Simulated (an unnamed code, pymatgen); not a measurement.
# What cell gives these lines?

A single-phase powder gives the lines below with neutrons of λ = 1.494 Å. It contains Sn and H. Its calculated density is 5.81 g/cm³.

Simulated with pymatgen: kinematic powder neutron diffraction, constant wavelength, bound coherent scattering lengths of natural elements, Lorentz factor 1/(sin² θ cos θ), nuclear scattering alone; no thermal factor. Listed are lines of intensity 0.1 or more between 0° and 120°.

```tsv
2θ (°)	I
29.305	47.2
29.341	100.0
36.155	63.8
47.200	5.0
51.993	35.9
52.059	2.1
60.785	0.8
60.865	52.8
60.885	56.1
72.812	41.2
76.667	41.1
76.721	1.2
84.039	18.6
84.092	2.2
84.162	35.0
84.180	18.6
87.873	33.7
95.213	4.0
98.731	7.8
98.890	16.5
106.338	32.3
106.393	1.9
106.484	32.3
110.143	1.9
118.346	61.8
```

**Task.** Index the lines, give the cell and say what the absences tell of the space group.

A cell with tetragonal axes accounts for every line: 1/d² = (h² + k²)/a² + l²/c². Least squares over the listed lines gives 1/a² = 0.086279 and 1/c² = 0.028668 Å⁻².

| 2θ (°) | 1/d² obs | hkl | 1/d² calc |
| --- | --- | --- | --- |
| 29.305 | 0.11467 | 002 | 0.11467 |
| 29.341 | 0.11495 | 101 | 0.11495 |
| 36.155 | 0.17256 | 110 | 0.17256 |
| 47.200 | 0.28723 | 112 | 0.28723 |
| 51.993 | 0.34430 | 103 | 0.34429 |
| 52.059 | 0.34511 | 200 | 0.34511 |
| 60.785 | 0.45869 | 004 | 0.45869 |
| 60.865 | 0.45979 | 202 | 0.45979 |
| 60.885 | 0.46006 | 211 | 0.46006 |
| 72.812 | 0.63126 | 114 | 0.63125 |
| 76.667 | 0.68941 | 213 | 0.68941 |
| 76.721 | 0.69023 | 220 | 0.69023 |
| 84.039 | 0.80299 | 105 | 0.80299 |
| 84.092 | 0.80381 | 204 | 0.80381 |
| 84.162 | 0.80490 | 222 | 0.80490 |
| 84.180 | 0.80518 | 301 | 0.80518 |
| 87.873 | 0.86279 | 310 | 0.86279 |
| 95.213 | 0.97746 | 312 | 0.97746 |

(The table shows the first 18 lines; the rest index alike.) Cell: a = 3.4045 Å, c = 5.9061 Å; volume 68.5 Å³.

All indices obey h+k+l=2n, so the lattice is body-centred (I). The space group sets no further condition on zones or rows. Absences alone leave I4, I-4, I4/m, I422, I4mm, I-4m2, I-42m and I4/mmm; intensities must choose among them.

The cell's mass is ρV/1.6605 = 239 u, which 2 × SnH (119.72 u each) matches.

The pattern was computed from this structure, SnH, I-4m2 (no. 119):

| site | atom | x | y | z |
| --- | --- | --- | --- | --- |
| 2a | Sn | 0 | 0 | 0 |
| 2c | H | 0 | 1/2 | 1/4 |

The structure is made up (other elements in a known structure type) and was relaxed with DFT (PBE) in that symmetry; it need not be stable.

What the underlying runs cost (SnH), all on 4 threads of Intel Xeon 6975P-C (Granite Rapids), shared host:

| program | run | level | atoms | k-mesh | cutoff | wall time |
| --- | --- | --- | --- | --- | --- | --- |
| pymatgen | neutron powder pattern | – | – | – | – | 1 s |
| unnamed code | cell relaxation | PBE | 2 | 11×11×11 | 420 eV | 8.4 s |

[Logs are printed without paths, hosts, clocks, repeated set-up lines and the standing remarks that a program may print on its own settings, such as how far it seeks lower states.]

[A formula made up here can match a known compound.]
